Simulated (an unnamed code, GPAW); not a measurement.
# Ga2SSe under honeycomb SnS, AB in an electric field

How does Ga2SSe under honeycomb SnS, AB screen a perpendicular field?

Program: GPAW 26.7.0 and the unnamed code. Level of theory: unnamed-code plane waves; layer without images along its normal, relaxation of atoms and in-plane cell, with D3(BJ) dispersion; PAW set soft_1, in the first sound run; inputs show where later runs differ. Results are calculated unless marked as measured.

**1. The structure**

The cell holds 6 atoms: 1 Se, 2 Ga, 2 S and 1 Sn. Cell: a = 3.728 Å, b = 3.727 Å, c = 26.940 Å, α = 90.0°, β = 90.0°, γ = 120.0°. Regions: layer 1: Ga2SSe, 4 atoms (1 Se, 2 Ga and 1 S); layer 2: honeycomb SnS, 2 atoms (1 S and 1 Sn). Vacuum lies along c.

**2. Relaxation**

The atoms are relaxed first, since the surface dipole, and with it the work function, follows the positions of the outer layers.

File input.yaml:

```yaml
crystal:
  lattice:
    - [3.7275, 0.0, 0.0]
    - [-1.86375, 3.2281096926, 0.0]
    - [0.0, 0.0, 26.9396752994]
  atoms:
    - { symbol: Se, position: [0.3333333333, 0.6666666667, 0.3340797504] }
    - { symbol: Ga, position: [0.0, 0.0, 0.3784194757] }
    - { symbol: Ga, position: [0.0, 0.0, 0.468992208] }
    - { symbol: S, position: [0.3333333333, 0.6666666667, 0.5003651733] }
    - { symbol: S, position: [0.0, 0.0, 0.6117250901] }
    - { symbol: Sn, position: [0.6666666667, 0.3333333333, 0.6659202496] }
  periodic: [true, true, false]
kpoints:
  mp_grid: { grid: [9, 9, 1] }
hamiltonian:
  xc: pbe
  dispersion: d3bj
  pseudopotentials: { kind: paw, paw: { folder: soft_1 } }
scf:
  occupations: { method: fermi_dirac, width: 0.05 }
relax:
  f_tol: 0.01
  max_steps: 90
  cell: {}
```

Run with:

```console
> dft run input.yaml --threads 4 --pin off --max-ram 8192MiB --backend cpu --events-out ev --progress --plain --runs-dir out
```

Numbers of over 12 decimals in the logs are rounded to 6 here.

The program printed:

```text
Warning: crystal.periodic: the lattice vector that does not repeat stood 0.000° off the slab's normal, 26.940 Å along it as the deck builds it. The run solves the slab on a vector along the normal, 41.679 Å long, with every atom where it was (on the deck's vector they left 18.00 Å outside them, and the widest stretch free of ions among them is 3.00 Å). A fractional position that the run reports is one of the run's ce [...]
crystal.periodic: the lattice vector that does not repeat stood 0.000° off the slab's normal, 26.940 Å along it as the deck builds it. The run solves the slab on a vector along the normal, 41.679 Å long, with every atom where it was (on the deck's vector they left 18.00 Å outside them, and the widest stretch free of ions among them is 3.00 Å). A fractional position that the run reports is one of the run's cell, which [...]
Engine: dft, x86_64-unknown-linux-gnu
Pseudopotentials: kind: paw
Pseudopotential: Se, paw, valence charge 16, recommended cutoff 420 eV (normal), soft_1/Se.paw
Pseudopotential: Ga, paw, valence charge 13, recommended cutoff 420 eV (normal), soft_1/Ga.paw
Pseudopotential: S, paw, valence charge 6, recommended cutoff 420 eV (normal), soft_1/S.paw
Pseudopotential: Sn, paw, valence charge 14, recommended cutoff 420 eV (normal), soft_1/Sn.paw
Functional definition: PBE
  parameter kappa = 0.804
  parameter beta = 0.066725
  exchange = pbe_x(kappa = kappa, mu = beta*pi^2/3)
  correlation = pbe_c(beta = beta)
Crystal: 6 atoms, lattice volume = 501.518 Å³
Basis set: ecut = 420 eV, 9835 PW (Γ), exchange–correlation on 50×50×576 points (8 copies of the dense FFT grid, shifted against one another)
Bands: 41, of which v1, the nominal top of the filled ones, is band 34 counted from 1 (33 counted from 0)
Symmetry: 6 space group operations
Space group: P3m1 (ITA 156), of the structure as read, at distance tolerance 7.9e-5 Å
k-points: 12 of 81 (time reversal used)
Non-local potential: Se, projectors of the file, l = 0: 2, l = 1: 2, l = 2: 3, l = 3: 1
Non-local potential: Ga, projectors of the file, l = 0: 2, l = 1: 2, l = 2: 3, l = 3: 1
Non-local potential: S, projectors of the file, l = 0: 2, l = 1: 2, l = 2: 1
Non-local potential: Sn, projectors of the file, l = 0: 2, l = 1: 2, l = 2: 2, l = 3: 1
PAW form: soft (Blöchl's): semilocal exchange-correlation on the pseudo side does not see the compensation charge
PAW one-centre angular grid: Se, 590 points (default); XC on 64 Gauss nodes
PAW one-centre angular grid: Ga, 590 points (default); XC on 64 Gauss nodes
PAW one-centre angular grid: S, 110 points (default); XC on 64 Gauss nodes
PAW one-centre angular grid: Sn, 590 points (default); XC on 64 Gauss nodes
Initial wavefunctions: pseudopotential atomic-orbital guess
Functional: x = pbe(κ = 0.804, μ = 0.219515), c = pbe(β = 0.066725)
SCF iter   1: F=—  HF=-20868.713609 eV  |F-HF|=—  |Δ(HF+E_count)|=         —  Δρ=2.09e-2  dr2=3.82e0  ethr=3.10e-3  ⟨swp⟩=14.9  Hψ=3048  notcnv=0
preconditioner: auto → Resta (q_TF=auto, 1.956 Å⁻¹)  ε∞=1.7  [insulator: Δε(μ)=1.697 eV  Ē_g=14.667 eV  σ=0.050 eV  W_gap=1.00  n_scr=42 (ndim 8)  ℏωp=12.6 eV  f_vac=0.686  D(μ)=0.00/eV (n_scr^D=0)  ε∞_Penn≈1.7  vacuum switching on, ρ_ref=1.6e-2 e/Å³]
SCF iter   2: F=—  HF=-20868.333946 eV  |F-HF|=—  |Δ(HF+E_count)|=   3.80e-1  Δρ=1.27e-2  dr2=4.35e0  ethr=3.10e-3  ⟨swp⟩=5.9  Hψ=1210  notcnv=0  defer=20
preconditioner: auto → LDOS  [metal: Δε(μ)=0.068 eV  Ē_g=12.271 eV  σ=0.050 eV  W_gap=0.32  n_scr=42 (ndim 8)  ℏωp=11.5 eV  f_vac=0.688  D(μ)=1.84/eV (n_scr^D=10)  β→1.0]
SCF iter   3: F=—  HF=-20867.935931 eV  |F-HF|=—  |Δ(HF+E_count)|=   3.98e-1  Δρ=4.90e-3  dr2=1.40e-1  ethr=3.10e-3  ⟨swp⟩=4.4  Hψ=853  notcnv=0  defer=16
SCF iter   4: F=—  HF=-20868.014743 eV  |F-HF|=—  |Δ(HF+E_count)|=   7.88e-2  Δρ=3.22e-3  dr2=5.26e-1  ethr=2.06e-4  ⟨swp⟩=4.3  Hψ=1189  notcnv=0  defer=17
SCF iter   5: F=—  HF=-20867.979224 eV  |F-HF|=—  |Δ(HF+E_count)|=   3.55e-2  Δρ=2.27e-3  dr2=3.54e-1  ethr=2.06e-4  ⟨swp⟩=5.5  Hψ=1053  notcnv=0  defer=17
SCF iter   6: F=—  HF=-20867.944914 eV  |F-HF|=—  |Δ(HF+E_count)|=   3.43e-2  Δρ=9.82e-4  dr2=5.57e-2  ethr=2.06e-4  ⟨swp⟩=3.8  Hψ=814  notcnv=0  defer=22
SCF iter   7: F=—  HF=-20867.938146 eV  |F-HF|=—  |Δ(HF+E_count)|=   6.77e-3  Δρ=2.82e-4  dr2=2.91e-3  ethr=8.19e-5  ⟨swp⟩=2.9  Hψ=719  notcnv=0  defer=20
SCF iter   8: F=—  HF=-20867.937883 eV  |F-HF|=—  |Δ(HF+E_count)|=   2.63e-4  Δρ=9.01e-5  dr2=2.09e-4  ethr=4.28e-6  ⟨swp⟩=2.9  Hψ=867  notcnv=0  defer=19
SCF iter   9: F=—  HF=-20867.937869 eV  |F-HF|=—  |Δ(HF+E_count)|=   1.44e-5  Δρ=3.59e-5  dr2=6.01e-6  ethr=3.08e-7  ⟨swp⟩=3.1  Hψ=868  notcnv=0  defer=17
SCF iter  10: F=—  HF=-20867.937996 eV  |F-HF|=—  |Δ(HF+E_count)|=   1.27e-4  Δρ=1.09e-5  dr2=6.26e-7  ethr=8.84e-9  ⟨swp⟩=3.2  Hψ=1068  notcnv=0  defer=17
SCF iter  11: F=—  HF=-20867.937996 eV  |F-HF|=—  |Δ(HF+E_count)|=   6.66e-8  Δρ=5.01e-6  dr2=6.31e-7  ethr=9.21e-10  ⟨swp⟩=2.8  Hψ=967  notcnv=0  defer=17
SCF iter  12: F=-20867.937996 eV  HF=-20867.937996 eV  |F-HF|=5.97e-9  |Δ(HF+E_count)|=   9.53e-8  Δρ=1.26e-6  dr2=1.30e-8  ethr=1.47e-10  ⟨swp⟩=5.2  Hψ=2497  notcnv=0
SCF 1 converged in 12 iterations: F = -20867.937996 eV  dr2 = 1.30e-8
  greatest PAW one-centre occupation: 1.000 electrons in one spin orbital (limit 2), on the Se atom at site 0 (counted from 0), in its partial waves of l = 2
relax step   1: F+E_penalty+E_count = -20867.93799563 eV  Δ(F+E_penalty+E_count) = +0.000e0 eV  max|allowed force component| = 1.206e0 eV/Å  Δτ_max = 0.0000 Å  P = +0.880 N/m  Ω = 501.518 Å³  fix = [c, alpha, beta]  reactions: c +0.000 N/m  (12 SCF iters, dr2 threshold 1.00e-7 eV, accepted)
Crystal: 6 atoms, lattice volume = 490.930 Å³
Basis set: ecut = 420 eV, 9619 PW (Γ), exchange–correlation on 50×50×576 points (8 copies of the dense FFT grid, shifted against one another)
Initial density: handed on by an earlier stage of this run
Initial wavefunctions: those handed on with the density
iter 1 solved again at ethr=1.31e-4 eV; its pass at ethr=3.10e-3 eV (dr2=8.92e-2 eV) is discarded
SCF iter   1: F=—  HF=-20868.067215 eV  |F-HF|=—  |Δ(HF+E_count)|=         —  Δρ=3.32e-3  dr2=9.00e-2  ethr=1.31e-4  ⟨swp⟩=3.2  Hψ=3336  notcnv=0  defer=1
preconditioner: auto → Resta (q_TF=auto, 1.962 Å⁻¹)  ε∞=1.7  [insulator: Δε(μ)=1.270 eV  Ē_g=14.792 eV  σ=0.050 eV  W_gap=1.00  n_scr=26 (ndim 8)  ℏωp=12.8 eV  f_vac=0.687  D(μ)=0.00/eV (n_scr^D=0)  ε∞_Penn≈1.7  vacuum switching on, ρ_ref=1.6e-2 e/Å³]
[...]
SCF iter   2: F=—  HF=-20868.054558 eV  |F-HF|=—  |Δ(HF+E_count)|=   2.12e-3  Δρ=2.92e-3  dr2=3.15e-2  ethr=1.13e-4  ⟨swp⟩=3.9  Hψ=912  notcnv=0  defer=6
SCF iter   3: F=—  HF=-20868.059953 eV  |F-HF|=—  |Δ(HF+E_count)|=   5.39e-3  Δρ=1.74e-3  dr2=5.62e-2  ethr=4.63e-5  ⟨swp⟩=4.1  Hψ=1112  notcnv=0  defer=7
SCF iter   4: F=—  HF=-20868.053777 eV  |F-HF|=—  |Δ(HF+E_count)|=   6.18e-3  Δρ=2.82e-4  dr2=6.22e-4  ethr=4.63e-5  ⟨swp⟩=3.2  Hψ=723  notcnv=0  defer=9
SCF iter   5: F=—  HF=-20868.054051 eV  |F-HF|=—  |Δ(HF+E_count)|=   2.74e-4  Δρ=1.64e-4  dr2=9.71e-4  ethr=9.14e-7  ⟨swp⟩=3.1  Hψ=934  notcnv=0  defer=9
SCF iter   6: F=—  HF=-20868.053958 eV  |F-HF|=—  |Δ(HF+E_count)|=   9.30e-5  Δρ=9.15e-5  dr2=1.07e-4  ethr=9.14e-7  ⟨swp⟩=2.4  Hψ=567  notcnv=0  defer=9
SCF iter   7: F=—  HF=-20868.054007 eV  |F-HF|=—  |Δ(HF+E_count)|=   4.93e-5  Δρ=4.61e-5  dr2=6.06e-6  ethr=1.57e-7  ⟨swp⟩=2.6  Hψ=724  notcnv=0  defer=9
SCF iter   8: F=—  HF=-20868.054009 eV  |F-HF|=—  |Δ(HF+E_count)|=   2.16e-6  Δρ=1.37e-5  dr2=2.75e-6  ethr=8.92e-9  ⟨swp⟩=3.0  Hψ=957  notcnv=0  defer=9
SCF iter   9: F=-20868.054009 eV  HF=-20868.054009 eV  |F-HF|=1.83e-7  |Δ(HF+E_count)|=   4.36e-7  Δρ=5.22e-6  dr2=2.72e-7  ethr=8.82e-10  ⟨swp⟩=5.2  Hψ=2747  notcnv=0
SCF 3 converged in 9 iterations: F = -20868.054009 eV  dr2 = 2.72e-7
relax step   3: F+E_penalty+E_count = -20868.05400850 eV  Δ(F+E_penalty+E_count) = -2.201e-3 eV  max|allowed force component| = 2.027e-1 eV/Å  Δτ_max = 0.1947 Å  P = +0.071 N/m  Ω = 492.050 Å³  energy of the carried Pulay correction = +4.052e-4 eV  fix = [c, alpha, beta]  reactions: c +0.000 N/m  (9 SCF iters, dr2 threshold 6.00e-7 eV, accepted)
[...]
relax step   4: F+E_penalty+E_count = -20868.05823037 eV  Δ(F+E_penalty+E_count) = -4.222e-3 eV  max|allowed force component| = 1.908e-2 eV/Å  Δτ_max = 0.0754 Å  P = +0.044 N/m  Ω = 491.801 Å³  energy of the carried Pulay correction = +4.160e-4 eV  fix = [c, alpha, beta]  reactions: c +0.000 N/m  (8 SCF iters, dr2 threshold 6.00e-7 eV, accepted)
[...]
relax step   5: F+E_penalty+E_count = -20868.05835904 eV  Δ(F+E_penalty+E_count) = -1.287e-4 eV  max|allowed force component| = 9.874e-3 eV/Å  Δτ_max = 0.0196 Å  P = +0.031 N/m  Ω = 491.910 Å³  energy of the carried Pulay correction = +4.113e-4 eV  fix = [c, alpha, beta]  reactions: c +0.000 N/m  (9 SCF iters, dr2 threshold 2.27e-8 eV, accepted)
Initial wavefunctions: pseudopotential atomic-orbital guess (no wavefunctions were taken with the density)
iter 1 solved again at ethr=1.69e-6 eV; its pass at ethr=3.10e-3 eV (dr2=1.15e-3 eV) is discarded
SCF iter   1: F=—  HF=-20868.057872 eV  |F-HF|=—  |Δ(HF+E_count)|=         —  Δρ=1.38e-5  dr2=4.44e-7  ethr=1.69e-6  ⟨swp⟩=4.7  Hψ=4999  notcnv=0
eigensolver tolerance schedule: the retry pair's looser diagonalisation over-reported the residual by 2582.57 of it (diagonalisation noise at an unbounded share of the residual, at the tolerance the schedule requests for it); recorded, not acted on — ethr = c·dr2/N_el stays at c = 1.0e-1
preconditioner: auto → Resta (q_TF=auto, 1.962 Å⁻¹)  ε∞=1.7  [insulator: Δε(μ)=1.583 eV  Ē_g=14.828 eV  σ=0.050 eV  W_gap=1.00  n_scr=26 (ndim 8)  ℏωp=12.8 eV  f_vac=0.685  D(μ)=0.00/eV (n_scr^D=0)  ε∞_Penn≈1.7  vacuum switching on, ρ_ref=1.6e-2 e/Å³]
SCF iter   2: F=—  HF=-20868.057951 eV  |F-HF|=—  |Δ(HF+E_count)|=   7.85e-5  Δρ=9.81e-6  dr2=2.81e-7  ethr=6.53e-10  ⟨swp⟩=5.1  Hψ=1702  notcnv=0
SCF iter   3: F=—  HF=-20868.057951 eV  |F-HF|=—  |Δ(HF+E_count)|=   8.85e-9  Δρ=3.51e-6  dr2=1.15e-7  ethr=4.13e-10  ⟨swp⟩=2.4  Hψ=845  notcnv=0
SCF iter   4: F=—  HF=-20868.057951 eV  |F-HF|=—  |Δ(HF+E_count)|=   2.95e-8  Δρ=2.58e-6  dr2=3.33e-7  ethr=1.68e-10  ⟨swp⟩=3.5  Hψ=911  notcnv=0  recentre
SCF iter   5: F=—  HF=-20868.057951 eV  |F-HF|=—  |Δ(HF+E_count)|=   4.05e-8  Δρ=6.82e-7  dr2=5.86e-9  ethr=1.68e-10  ⟨swp⟩=2.1  Hψ=587  notcnv=0
SCF iter   6: F=—  HF=-20868.057951 eV  |F-HF|=—  |Δ(HF+E_count)|=  6.40e-10  Δρ=4.21e-7  dr2=1.12e-9  ethr=8.62e-12  ⟨swp⟩=2.8  Hψ=877  notcnv=0
SCF iter   7: F=—  HF=-20868.057951 eV  |F-HF|=—  |Δ(HF+E_count)|=  1.09e-10  Δρ=1.84e-7  dr2=9.84e-10  ethr=1.64e-12  ⟨swp⟩=3.1  Hψ=1028  notcnv=0
SCF iter   8: F=—  HF=-20868.057951 eV  |F-HF|=—  |Δ(HF+E_count)|=  1.46e-11  Δρ=8.50e-8  dr2=6.27e-11  ethr=1.45e-12  ⟨swp⟩=2.2  Hψ=660  notcnv=0
SCF iter   9: F=-20868.057951 eV  HF=-20868.057951 eV  |F-HF|=1.09e-11  |Δ(HF+E_count)|=  2.36e-10  Δρ=3.65e-8  dr2=4.36e-12  ethr=1.00e-12  ⟨swp⟩=8.8  Hψ=3379  notcnv=0
SCF 6 converged in 9 iterations: F = -20868.057951 eV  dr2 = 4.36e-12
relax step   6: F+E_penalty+E_count = -20868.05795068 eV  Δ(F+E_penalty+E_count) = +4.084e-4 eV  max|allowed force component| = 9.899e-3 eV/Å  Δτ_max = 0.0000 Å  P = +0.031 N/m  Ω = 491.910 Å³  fix = [c, alpha, beta]  reactions: c +0.000 N/m  stress off target by 3.12e-2 N/m on what of the cell is left free  SCF on the basis re-selected at this cell (its energy is not comparable with the rows above)  (9 SCF iters)
basis re-selected at this cell: Δ(F+E_penalty+E_count) = +4.084e-4 eV, ΔP = -0.000 N/m vs the last step (what re-selecting the basis moved, of the pressure what is left beyond the Pulay correction that the steps carried, after the strain that the cell walked since its last selection, with what the two solves' SCF thresholds leave and, on support functions, any second-order correction that the steps lacked; it is no m [...]
SCF converged after 9 iterations
Free energy (F): -20868.057951 eV
Harris-Foulkes:  -20868.057951 eV  (|F-HF|=1.09e-11)
Internal energy: -20868.057951 eV  (E = F + TS)
E sigma→0 (E₀):  -20868.057951 eV
Entropy (-TS):   -0.000000 eV (-0.000 meV/atom)
Fermi energy:    -4.496549 eV
--- Per-component energies (eV) ---
  E_band       = -1468.940253
  E_kinetic    = 710.374283
  E_local      = -235731.176348  (includes V_loc(G=0)·N_el)
  E_nonlocal   = -326.622344
  E_hartree    = 117833.290158
  E_xc         = -513.980046
  E_vxc        = -445.744532  (∫ρ·V_xc dr)
  E_paw        = -11698.023155  (= ΣΔE_a)
  E_vpaw       = -1342.351235  (= ΣTr[D̂ρ^β])
  E_aug_tail   = -0.000489  (compensation charges beyond the density's cutoff)
  E_ewald      = 108859.520816
  E_disp       = -1.440825  (pairwise vdW)
  E_smearing   = -0.000000  (= −TS)
  E_closure    = 0.000000  (closes the sum)
  Σ components = -20868.057951   (vs F -20868.057951, Δ=0.00e0)
--- Forces (eV/Å), atoms counted from 1 ---
  atom   1  Se    -0.00000000    -0.00000000     0.00242808
  atom   2  Ga     0.00000000    -0.00000000     0.00418165
  atom   3  Ga     0.00000000    -0.00000000    -0.00989844
  atom   4  S      0.00000000    -0.00000000     0.00256856
  atom   5  S      0.00000000    -0.00000000     0.00110765
  atom   6  Sn     0.00000000     0.00000000    -0.00038707
  max |Σ_I F_I| component: 4.30e-7 eV/Å
--- 2D stress c σ (N/m, compression-positive) ---
        0.031250      -0.000000      -0.000000
       -0.000000       0.031250       0.000000
       -0.000000       0.000000       0.000000
  P = ½ c Tr σ = 0.0312 N/m
--- Relaxed structure (5 steps of the walk, 5 accepted, 1 SCFs on fresh bases) ---
  F+E_penalty+E_count = -20868.05795068 eV   max|allowed force component| = 9.899e-3 eV/Å   (the final SCF, on the basis selected at the relaxed cell)
  cell:  # Å, volume = 491.9096 Å³
    - [3.691619, -2.6557298795049338e-18, 0]
    - [-1.845809, 3.197036, 0]
    - [0, 0, 41.679351]
  atoms:
    - { symbol: Se, position: [0.333333, 0.666667, 0.212841] }
    - { symbol: Ga, position: [4.9343245539793395e-17, -9.251858538569895e-17, 0.242046] }
    - { symbol: Ga, position: [4.9343245539793395e-17, -9.251858538569895e-17, 0.300784] }
    - { symbol: S, position: [0.333333, 0.666667, 0.325744] }
    - { symbol: S, position: [4.934324553979335e-17, -9.251858538569904e-17, 0.398006] }
    - { symbol: Sn, position: [0.666667, 0.333333, 0.433469] }
```

The job ended after 35 s (4 threads of Intel Xeon Platinum 8488C (Sapphire Rapids), shared host; peak memory 1.1 GiB; 1.9 min of CPU time).

Relaxation path:

| step | energy less that of the first step (eV) | largest force component (eV/Å) | volume (Å³) |
| --- | --- | --- | --- |
| 1 | 0.0000 | 1.2059 | 501.52 |
| 2 | -0.1138 | 0.1839 | 490.93 |
| 3 | -0.1160 | 0.2027 | 492.05 |
| 4 | -0.1202 | 0.0191 | 491.80 |
| 5 | -0.1204 | 0.0099 | 491.91 |
| 6* | -0.1200 | 0.0099 | 491.91 |

Relaxation steps marked * repeat the geometry before them on a plane-wave basis chosen anew for their cell, so energy and pressure can jump there.

Forces are held to the 6 operations that the run works with; a distortion that breaks them can't arise in this run.

| cell as run | before | after | change |
| --- | --- | --- | --- |
| a (Å) | 3.728 | 3.692 | -1.0 % |
| b (Å) | 3.727 | 3.692 | -1.0 % |

The atoms that moved most (Å, along periodic axes as changes of fractional coordinates times the final cell, across vacuum about the mean position):

| atom | dx | dy | dz | length |
| --- | --- | --- | --- | --- |
| Se1 | 0.000 | 0.000 | -0.129 | 0.129 |
| Sn6 | 0.000 | 0.000 | 0.127 | 0.127 |
| S5 | 0.000 | 0.000 | 0.109 | 0.109 |
| Ga2 | 0.000 | 0.000 | -0.106 | 0.106 |
| Ga3 | 0.000 | 0.000 | -0.098 | 0.098 |
| S4 | 0.000 | 0.000 | 0.097 | 0.097 |

Final coordinates:

```xyz
6
Lattice="3.6916 0.0000 0.0000 -1.8458 3.1970 0.0000 0.0000 0.0000 41.6794" Properties=species:S:1:pos:R:3
Se    0.0000    2.1314    8.8711
Ga    0.0000    0.0000   10.0883
Ga    0.0000    0.0000   12.5365
S     0.0000    2.1314   13.5768
S     0.0000    0.0000   16.5886
Sn    1.8458    1.0657   18.0667
```

Numbers from this step:

```yaml
free_energy: -20868.0580 eV
gap_by_band_count: 1.583 eV
symmetry_operations: 6
```

The relaxation lowered the energy of the cell by 0.120 eV.

(Part 1 of 3 ends here.)

[Logs are printed without paths, hosts, clocks, repeated set-up lines and the standing remarks that a program may print on its own settings, such as how far it seeks lower states.]

[Hosts, paths, dates, database ids (printed as entryN), source tags and the programs' standing remarks are cut or masked in the printed files.]
